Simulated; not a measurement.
# Rh(100) / 5.25 Å vacuum / Rh(100): current against voltage

How far does the current of Rh(100) / 5.25 Å vacuum / Rh(100) stay linear?

Calculated with an electronic-structure code; plane-wave DFT, PBE, PAW files; density and current solved under bias between two reservoirs (Landauer), atoms on ideal sites; PAW set soft_1.

**1. The structure**

The cell holds 26 atoms: 26 Rh. Its edges and angles: a = 2.689 Å, b = 2.689 Å, c = 64.887 Å, α = 90.0°, β = 90.0°, γ = 90.0°. It derives from Rh. Regions: left lead, 13 atoms (13 Rh); right lead, 13 atoms (13 Rh). Vacuum lies along c.

**2. The bias sweep**

The density is solved on a 7×7 mesh with one point along the slab's normal, since vacuum closes the cell; the transmission takes a finer 22×22 mesh, because tunnelling weighs small parts of the zone. The current is taken at 300 K, and the energy step of 0.036 eV resolves that Fermi function; the density is filled with the wider smearing of 0.1 eV, which the coarser mesh needs. The outer part of each lead acts as a reservoir.

input.yaml

```yaml
crystal:
  lattice:
    - [2.6891977995, 0.0, 0.0]
    - [0.0, 2.6891977995, 0.0]
    - [0.0, 0.0, 64.8872]
  atoms:
    - { symbol: Rh, position: [0.0, 0.0, 0.1078795202] }
    - { symbol: Rh, position: [0.5, 0.5, 0.1371849918] }
    - { symbol: Rh, position: [0.0, 0.0, 0.1664904635] }
    - { symbol: Rh, position: [0.5, 0.5, 0.1957959351] }
    - { symbol: Rh, position: [0.0, 0.0, 0.2251014067] }
    - { symbol: Rh, position: [0.5, 0.5, 0.2544068784] }
    - { symbol: Rh, position: [0.0, 0.0, 0.28371235] }
    - { symbol: Rh, position: [0.5, 0.5, 0.3130178217] }
    - { symbol: Rh, position: [0.0, 0.0, 0.3423232933] }
    - { symbol: Rh, position: [0.5, 0.5, 0.371628765] }
    - { symbol: Rh, position: [0.0, 0.0, 0.4009342366] }
    - { symbol: Rh, position: [0.5, 0.5, 0.4302397083] }
    - { symbol: Rh, position: [0.0, 0.0, 0.4595451799] }
    - { symbol: Rh, position: [0.0, 0.0, 0.5404548201] }
    - { symbol: Rh, position: [0.5, 0.5, 0.5697602917] }
    - { symbol: Rh, position: [0.0, 0.0, 0.5990657634] }
    - { symbol: Rh, position: [0.5, 0.5, 0.628371235] }
    - { symbol: Rh, position: [0.0, 0.0, 0.6576767067] }
    - { symbol: Rh, position: [0.5, 0.5, 0.6869821783] }
    - { symbol: Rh, position: [0.0, 0.0, 0.71628765] }
    - { symbol: Rh, position: [0.5, 0.5, 0.7455931216] }
    - { symbol: Rh, position: [0.0, 0.0, 0.7748985933] }
    - { symbol: Rh, position: [0.5, 0.5, 0.8042040649] }
    - { symbol: Rh, position: [0.0, 0.0, 0.8335095365] }
    - { symbol: Rh, position: [0.5, 0.5, 0.8628150082] }
    - { symbol: Rh, position: [0.0, 0.0, 0.8921204798] }
kpoints:
  mp_grid: { grid: [7, 7, 1] }
hamiltonian:
  xc: pbe
  pseudopotentials: { kind: paw, paw: { folder: soft_1 } }
scf:
  occupations: { method: fermi_dirac, width: 0.1 }
  max_iter: 80
output:
  current_voltage:
    leads: [[5, 7], [18, 20]]
    bias: [0.3, 0.6, 1.0, 1.5, 2.0]
    kmesh: [22, 22]
    de: 0.036
    electrode_ends: [12, 13]
  write_potential: true
  write_density: true
  volumetric_format: npy
  elf: true
```

The run is started by

```
dft run input.yaml --threads 4 --pin off --max-ram 15360MiB --backend cpu --events-out ev --progress --plain --runs-dir out
```

Numbers of over 12 decimals in the logs are rounded to 6 here.

Output:

```text
Engine: dft, aarch64-unknown-linux-gnu
Pseudopotentials: kind: paw
Pseudopotential: Rh, paw, valence charge 17, recommended cutoff 420 eV (normal), soft_1/Rh.paw
Functional definition: PBE
  parameter kappa = 0.804
  parameter beta = 0.066725
  exchange = pbe_x(kappa = kappa, mu = beta*pi^2/3)
  correlation = pbe_c(beta = beta)
Crystal: 26 atoms, lattice volume = 469.250 Å³
Basis set: ecut = 420 eV, 9309 PW (Γ)
Bands: 266, of which v1, the nominal top of the filled ones, is band 221 counted from 1 (220 counted from 0)
Symmetry: 16 space group operations
Space group: P4/mmm (ITA 123), of the structure as read, at distance tolerance 7.8e-5 Å
k-points: 10 of 49
Non-local potential: Rh, projectors of the file, l = 0: 3, l = 1: 2, l = 2: 2, l = 3: 1
PAW form: soft (Blöchl's): semilocal exchange-correlation on the pseudo side does not see the compensation charge
PAW one-centre angular grid: Rh, 590 points (default); XC on 64 Gauss nodes
Initial density: superposition of atomic densities (neutral atoms: chi_scale 0, normalization atom)
Initial wavefunctions: pseudopotential atomic-orbital guess
Functional: x = pbe(κ = 0.804, μ = 0.219515), c = pbe(β = 0.066725)
SCF iter   1: F=—  HF=-166484.963613 eV  |F-HF|=—  |Δ(HF+E_count)|=         —  Δρ=9.32e-2  dr2=4.22e1  ethr=3.10e-3  ⟨swp⟩=6.1  Hψ=9077  notcnv=0  defer=60
preconditioner: auto → LDOS  [metal: Δε(μ)=0.043 eV  Ē_g=6.136 eV  σ=0.100 eV  W_gap=0.11  n_scr=162 (ndim 8)  ℏωp=26.2 eV  f_vac=0.210  D(μ)=27.07/eV (n_scr^D=254)  β→1.0]
SCF iter   2: F=—  HF=-166495.172657 eV  |F-HF|=—  |Δ(HF+E_count)|=    1.02e1  Δρ=1.26e-1  dr2=7.03e1  ethr=3.10e-3  ⟨swp⟩=3.1  Hψ=7066  notcnv=0  defer=105
SCF iter   3: F=—  HF=-166474.112164 eV  |F-HF|=—  |Δ(HF+E_count)|=    2.11e1  Δρ=2.87e-2  dr2=3.28e0  ethr=3.10e-3  ⟨swp⟩=2.0  Hψ=5383  notcnv=0  defer=132
SCF iter   4: F=—  HF=-166473.028484 eV  |F-HF|=—  |Δ(HF+E_count)|=    1.08e0  Δρ=2.71e-3  dr2=9.39e-2  ethr=7.42e-4  ⟨swp⟩=3.6  Hψ=6372  notcnv=0  defer=129
SCF iter   5: F=—  HF=-166473.020526 eV  |F-HF|=—  |Δ(HF+E_count)|=   7.96e-3  Δρ=8.86e-4  dr2=2.06e-2  ethr=2.12e-5  ⟨swp⟩=2.0  Hψ=3651  notcnv=0  defer=129
SCF iter   6: F=—  HF=-166473.020722 eV  |F-HF|=—  |Δ(HF+E_count)|=   1.97e-4  Δρ=5.14e-4  dr2=2.84e-3  ethr=4.66e-6  ⟨swp⟩=2.0  Hψ=3829  notcnv=0  defer=129
SCF iter   7: F=—  HF=-166473.020280 eV  |F-HF|=—  |Δ(HF+E_count)|=   4.43e-4  Δρ=1.24e-4  dr2=2.95e-4  ethr=6.42e-7  ⟨swp⟩=2.9  Hψ=4367  notcnv=0  defer=129
SCF iter   8: F=—  HF=-166473.020288 eV  |F-HF|=—  |Δ(HF+E_count)|=   8.09e-6  Δρ=4.65e-5  dr2=2.60e-5  ethr=6.67e-8  ⟨swp⟩=2.7  Hψ=3896  notcnv=0  defer=129
SCF iter   9: F=—  HF=-166473.020810 eV  |F-HF|=—  |Δ(HF+E_count)|=   5.22e-4  Δρ=1.82e-5  dr2=3.00e-6  ethr=5.89e-9  ⟨swp⟩=2.1  Hψ=4105  notcnv=0  defer=129
SCF iter  10: F=—  HF=-166473.020810 eV  |F-HF|=—  |Δ(HF+E_count)|=   1.36e-7  Δρ=6.64e-6  dr2=6.05e-7  ethr=6.79e-10  ⟨swp⟩=3.1  Hψ=5233  notcnv=0  defer=129
SCF iter  11: F=-166473.020810 eV  HF=-166473.020810 eV  |F-HF|=1.13e-8  |Δ(HF+E_count)|=   1.33e-8  Δρ=1.78e-6  dr2=2.82e-8  ethr=2.26e-11  ⟨swp⟩=10.1  Hψ=9560  notcnv=0
SCF 1 converged in 11 iterations: F = -166473.020810 eV  dr2 = 2.82e-8
  greatest PAW one-centre occupation: 1.000 electrons in one spin orbital (limit 2), on the Rh atom at site 23 (counted from 0), in its partial waves of l = 0
bias +0 V, iteration  1: dr2 4.82e-2 eV, mean Fermi level 15.8736 eV
bias +0 V, iteration  2: dr2 4.31e-3 eV, mean Fermi level 15.8754 eV
bias +0 V, iteration  3: dr2 1.91e-4 eV, mean Fermi level 15.8736 eV
bias +0 V, iteration  4: dr2 5.52e-6 eV, mean Fermi level 15.8752 eV
bias +0 V, iteration  5: dr2 2.15e-6 eV, mean Fermi level 15.8760 eV
bias +0 V, iteration  6: dr2 3.04e-7 eV, mean Fermi level 15.8763 eV
bias +0 V, iteration  7: dr2 2.90e-8 eV, mean Fermi level 15.8764 eV
bias +0.3 V, iteration  1: dr2 5.24e2 eV, mean Fermi level 15.8697 eV
bias +0.3 V, iteration  2: dr2 4.48e1 eV, mean Fermi level 15.8784 eV
bias +0.3 V, iteration  3: dr2 1.40e0 eV, mean Fermi level 15.8755 eV
bias +0.3 V, iteration  4: dr2 2.59e-2 eV, mean Fermi level 15.8765 eV
bias +0.3 V, iteration  5: dr2 4.53e-4 eV, mean Fermi level 15.8765 eV
bias +0.3 V, iteration  6: dr2 2.07e-5 eV, mean Fermi level 15.8765 eV
bias +0.3 V, iteration  7: dr2 6.07e-6 eV, mean Fermi level 15.8765 eV
bias +0.3 V, iteration  8: dr2 7.50e-7 eV, mean Fermi level 15.8765 eV
bias +0.3 V, iteration  9: dr2 1.16e-7 eV, mean Fermi level 15.8764 eV
bias +0.3 V, iteration 10: dr2 4.76e-8 eV, mean Fermi level 15.8765 eV
bias +0.6 V, iteration  1: dr2 1.54e-2 eV, mean Fermi level 15.8771 eV
bias +0.6 V, iteration  2: dr2 2.65e-3 eV, mean Fermi level 15.8771 eV
bias +0.6 V, iteration  3: dr2 1.94e-5 eV, mean Fermi level 15.8772 eV
bias +0.6 V, iteration  4: dr2 6.55e-6 eV, mean Fermi level 15.8771 eV
bias +0.6 V, iteration  5: dr2 7.80e-7 eV, mean Fermi level 15.8771 eV
bias +0.6 V, iteration  6: dr2 2.06e-7 eV, mean Fermi level 15.8771 eV
bias +0.6 V, iteration  7: dr2 1.68e-8 eV, mean Fermi level 15.8771 eV
bias +1 V, iteration  1: dr2 1.10e-2 eV, mean Fermi level 15.8782 eV
bias +1 V, iteration  2: dr2 1.84e-3 eV, mean Fermi level 15.8784 eV
bias +1 V, iteration  3: dr2 2.12e-4 eV, mean Fermi level 15.8784 eV
bias +1 V, iteration  4: dr2 2.63e-5 eV, mean Fermi level 15.8784 eV
bias +1 V, iteration  5: dr2 4.42e-6 eV, mean Fermi level 15.8783 eV
bias +1 V, iteration  6: dr2 1.22e-6 eV, mean Fermi level 15.8783 eV
bias +1 V, iteration  7: dr2 1.78e-7 eV, mean Fermi level 15.8784 eV
bias +1 V, iteration  8: dr2 8.99e-8 eV, mean Fermi level 15.8784 eV
bias +1.5 V, iteration  1: dr2 3.51e-2 eV, mean Fermi level 15.8794 eV
bias +1.5 V, iteration  2: dr2 7.29e-3 eV, mean Fermi level 15.8797 eV
bias +1.5 V, iteration  3: dr2 5.99e-4 eV, mean Fermi level 15.8794 eV
bias +1.5 V, iteration  4: dr2 2.84e-5 eV, mean Fermi level 15.8794 eV
bias +1.5 V, iteration  5: dr2 1.53e-5 eV, mean Fermi level 15.8794 eV
bias +1.5 V, iteration  6: dr2 1.72e-6 eV, mean Fermi level 15.8794 eV
bias +1.5 V, iteration  7: dr2 3.64e-7 eV, mean Fermi level 15.8794 eV
bias +1.5 V, iteration  8: dr2 6.67e-8 eV, mean Fermi level 15.8794 eV
bias +2 V, iteration  1: dr2 3.55e-2 eV, mean Fermi level 15.8805 eV
bias +2 V, iteration  2: dr2 5.62e-3 eV, mean Fermi level 15.8802 eV
bias +2 V, iteration  3: dr2 7.76e-4 eV, mean Fermi level 15.8803 eV
bias +2 V, iteration  4: dr2 1.06e-4 eV, mean Fermi level 15.8802 eV
bias +2 V, iteration  5: dr2 2.03e-5 eV, mean Fermi level 15.8802 eV
bias +2 V, iteration  6: dr2 5.12e-6 eV, mean Fermi level 15.8802 eV
bias +2 V, iteration  7: dr2 7.86e-7 eV, mean Fermi level 15.8802 eV
bias +2 V, iteration  8: dr2 2.75e-7 eV, mean Fermi level 15.8802 eV
bias +2 V, iteration  9: dr2 1.84e-8 eV, mean Fermi level 15.8802 eV
transmission: 344 of 3432 steps passed
transmission: 687 of 3432 steps passed
[...]
transmission: 3432 of 3432 steps passed
WARN: The output density's exchange-correlation potential varies sharply where the density is thin. Do not read a vacuum level from v_tot or v_xc, or from such a field of the output density. On a cell that repeats whose density bears no net charge and no dipole along the vacuum's axis use v_es (v_loc + v_h of the components); under efield.dipole_correction with no amplitude use v_es + v_field, which holds any externa [...]
SCF converged after 11 iterations
Free energy (F): -166473.020810 eV
Harris-Foulkes:  -166473.020810 eV  (|F-HF|=1.13e-8)
Internal energy: -166471.930484 eV  (E = F + TS)
E sigma→0 (E₀):  -166472.475647 eV
Entropy (-TS):   -1.090326 eV (-41.936 meV/atom)
Fermi energy:    15.873011 eV
--- Per-component energies (eV) ---
  E_band       = -5044.853763
  E_kinetic    = 13965.280167
  E_local      = -777745.601344  (includes V_loc(G=0)·N_el)
  E_nonlocal   = 7759.537575
  E_hartree    = 382534.708562
  E_xc         = -5242.095766
  E_vxc        = -6577.597583  (∫ρ·V_xc dr)
  E_paw        = -93688.549814  (= ΣΔE_a)
  E_vpaw       = -7515.871718  (= ΣTr[D̂ρ^β])
  E_aug_tail   = 0.002122  (compensation charges beyond the density's cutoff)
  E_ewald      = 305944.788013
  E_smearing   = -1.090326  (= −TS)
  E_closure    = 0.000000  (closes the sum)
  Σ components = -166473.020810   (vs F -166473.020810, Δ=0.00e0)
--- Band table (eV; the first three rows and the last of 10) ---
  k-point 0: bands = [... 217 lower, 15.5413, 15.5665, 15.5665, 15.5667, 15.5667, 15.7280, 15.7280, 15.9124, ... 41 higher]
  k-point 1: bands = [... 217 lower, 15.1788, 15.2193, 15.2193, 15.2519, 15.2903, 15.4080, 15.4877, 15.4878, ... 41 higher]
  k-point 2: bands = [... 217 lower, 15.3432, 15.4003, 15.4081, 15.4268, 15.4269, 15.5073, 15.5176, 15.5871, ... 41 higher]
  k-point 9: bands = [... 217 lower, 16.5358, 16.5382, 16.5382, 16.5430, 16.5430, 16.5476, 16.5476, 16.5678, ... 41 higher]
--- Current–voltage curve ---
  leads      : [5, 7] from 7.00 to 29.82 and [18, 20] from 35.07 to 57.89 Å, reservoirs outside 21.52 and 43.37
  electrodes : end at 29.82 and 35.07 Å
  density    : 278 bands, filled at a thermal energy of 1.000e-1 eV; current at 300 K
  bias (V)   current (A)   every other point   every other energy   edges, levels   drop (V)   electrons moved   misfit (meV)   iterations
        +0      0.0000e0            0.0000e0             0.0000e0        0.0000e0     +0.000            0.00e0           17.7   7
      +0.3     1.6888e-6           1.7353e-6            1.6908e-6       2.0357e-8     +0.293           4.70e-3           17.5   10
      +0.6     3.2614e-6           3.2169e-6            3.2517e-6       1.9244e-8     +0.584           9.21e-3           19.6   7
        +1     5.0733e-6           4.9018e-6            5.0806e-6       8.5003e-8     +0.973           1.54e-2           23.6   8
      +1.5     6.9611e-6           6.8943e-6            6.9476e-6       1.2536e-7     +1.462           2.32e-2           26.6   8
        +2     8.3773e-6           8.1028e-6            8.3862e-6       6.8227e-8     +1.953           3.11e-2           29.3   9
  At 0 V the conductance is 6.5793e-6 S, 9.0977e13 S/m².
```

It took 43 min on 4 threads of Arm Neoverse V1, shared host; peak memory 4.2 GiB; 2.2 h of CPU time.

Numbers from this step:

```yaml
free_energy: -166473.0208 eV
energy_at_zero_smearing: -166472.4756 eV
fermi_energy: 15.87 eV
conductance_at_0_v: 9.10e13 S/m²
conductance_at_0_v_per_cell: 0.08491 G₀
current_at_0p3_v: 1.69e-6 A
voltage_drop_at_0p3_v: 0.2927 V
current_at_0p6_v: 3.26e-6 A
voltage_drop_at_0p6_v: 0.5839 V
current_at_1_v: 5.07e-6 A
voltage_drop_at_1_v: 0.9728 V
current_at_1p5_v: 6.96e-6 A
voltage_drop_at_1p5_v: 1.462 V
current_at_2_v: 8.38e-6 A
voltage_drop_at_2_v: 1.953 V
cell_area: 7.232 Å²
```

Cell area 7.232 Å². The current through one cell, I by bias:

```csv
bias (V),"current through one cell, I (μA)"
0.000,0
0.300,1.69
0.600,3.26
1.000,5.07
1.500,6.96
2.000,8.38
```

Curves for up to five of the biases; the window between the two Fermi levels is ±V/2. The transmission per spin, zone mean by energy, zero at the mean Fermi level; read off at these points:

```csv
energy (eV),0 V,0.3 V,0.6 V,1.5 V,2 V
-1.20,-,-,-,-,0.0170
-1.10,-,-,-,-,0.0137
-1.00,-,-,-,0.0209,0.0196
-0.90,-,-,-,0.0239,0.0158
-0.80,-,-,-,0.0462,0.0201
-0.70,-,-,-,0.0509,0.0228
-0.60,-,-,-,0.0459,0.0432
-0.50,-,-,0.0754,0.0450,0.0448
-0.40,-,0.0850,0.0849,0.0468,0.0389
-0.30,-,0.0835,0.0734,0.0507,0.0445
-0.22,0.0991,0.0806,0.0753,0.0541,0.0455
-0.20,0.0936,0.0780,0.0756,0.0553,0.0499
-0.14,0.0894,0.0758,0.0801,0.0619,0.0460
-0.10,0.0904,0.0746,0.0754,0.0670,0.0510
0.00,0.0945,0.0684,0.0638,0.0636,0.0553
0.07,0.0742,0.0698,0.0738,0.0733,0.0584
0.10,0.0748,0.0671,0.0670,0.0656,0.0641
0.18,0.0806,0.0667,0.0650,0.0739,0.0699
0.20,0.0750,0.0658,0.0647,0.0706,0.0718
0.30,-,0.0625,0.0614,0.0674,0.0782
0.40,-,0.0522,0.0580,0.0620,0.0702
0.50,-,-,0.0565,0.0694,0.0787
0.60,-,-,-,0.0650,0.0689
0.70,-,-,-,0.0661,0.0710
0.80,-,-,-,0.0656,0.0738
0.90,-,-,-,0.0677,0.0759
1.00,-,-,-,0.0650,0.0752
1.10,-,-,-,-,0.0756
1.20,-,-,-,-,0.0736
```

The open channels of the leads at 0 V, zone mean by energy, zero at the Fermi level:

```csv
energy (eV),channels left,channels right
-0.288,2.02,2.02
-0.252,2.05,2.05
-0.216,2.05,2.05
-0.180,2.08,2.08
-0.144,2.17,2.17
-0.108,2.12,2.12
-0.072,2.16,2.16
-0.036,2.16,2.16
0.000,2.21,2.21
0.036,2.21,2.21
0.072,2.29,2.29
0.108,2.34,2.34
0.144,2.28,2.28
0.180,2.31,2.31
0.216,2.28,2.28
0.252,2.44,2.44
0.288,2.33,2.33
```

Table of Hartree potential energy less that at 0 V, planar mean by z:

```csv
z (Å),0.3 V (eV),0.6 V (eV),1 V (eV),1.5 V (eV),2 V (eV)
0,4.1e-4,0.00188,0.00457,0.00714,0.00989
5,0.136,0.274,0.458,0.688,0.918
10,0.150,0.300,0.501,0.752,1.00
15,0.149,0.298,0.497,0.746,0.995
20,0.147,0.293,0.488,0.732,0.978
25,0.145,0.289,0.480,0.721,0.962
30,0.147,0.292,0.489,0.736,0.980
35,-0.147,-0.294,-0.493,-0.742,-0.993
40,-0.146,-0.292,-0.487,-0.733,-0.979
45,-0.146,-0.292,-0.488,-0.733,-0.979
50,-0.148,-0.296,-0.494,-0.741,-0.989
55,-0.150,-0.299,-0.498,-0.746,-0.995
60,-0.134,-0.265,-0.441,-0.663,-0.883
```

Valence density in the ca plane at fractional y = 0.000, with atoms of Rh within 0.2 Å of it. It is the smooth field of the valence electrons, not physical close to the nuclei.

Ten even steps from '0' (0 e/Å³) to '9' (13 e/Å³), each cell a mean:
```
62000000377300000015861000000377300000000000
20000000133100000002320000000133100000000000
00000000000000000000000000000000000000000000
00000000000000000000000000000000000000000000
00000000000000000000000000000000000000000000
10000000011000000001210000000011000000000000
41000000256200000014641000000255200000000000
72000000489410000026972000000499400000000000
```
Columns run along c (16.0 Å, from fractional 0.72 to 0.97 of the cell), rows up along a (2.7 Å). Atoms in or near the plane, at fractional coordinates: Rh at (0.77, 0.00), Rh at (0.83, 0.00), Rh at (0.89, 0.00).

(Part 1 of 2 ends here.)

[Logs are printed without paths, hosts, clocks, repeated set-up lines and the standing remarks that a program may print on its own settings, such as how far it seeks lower states.]

[Hosts, paths, dates, database ids (printed as entryN), source tags and the programs' standing remarks are cut or masked in the printed files.]
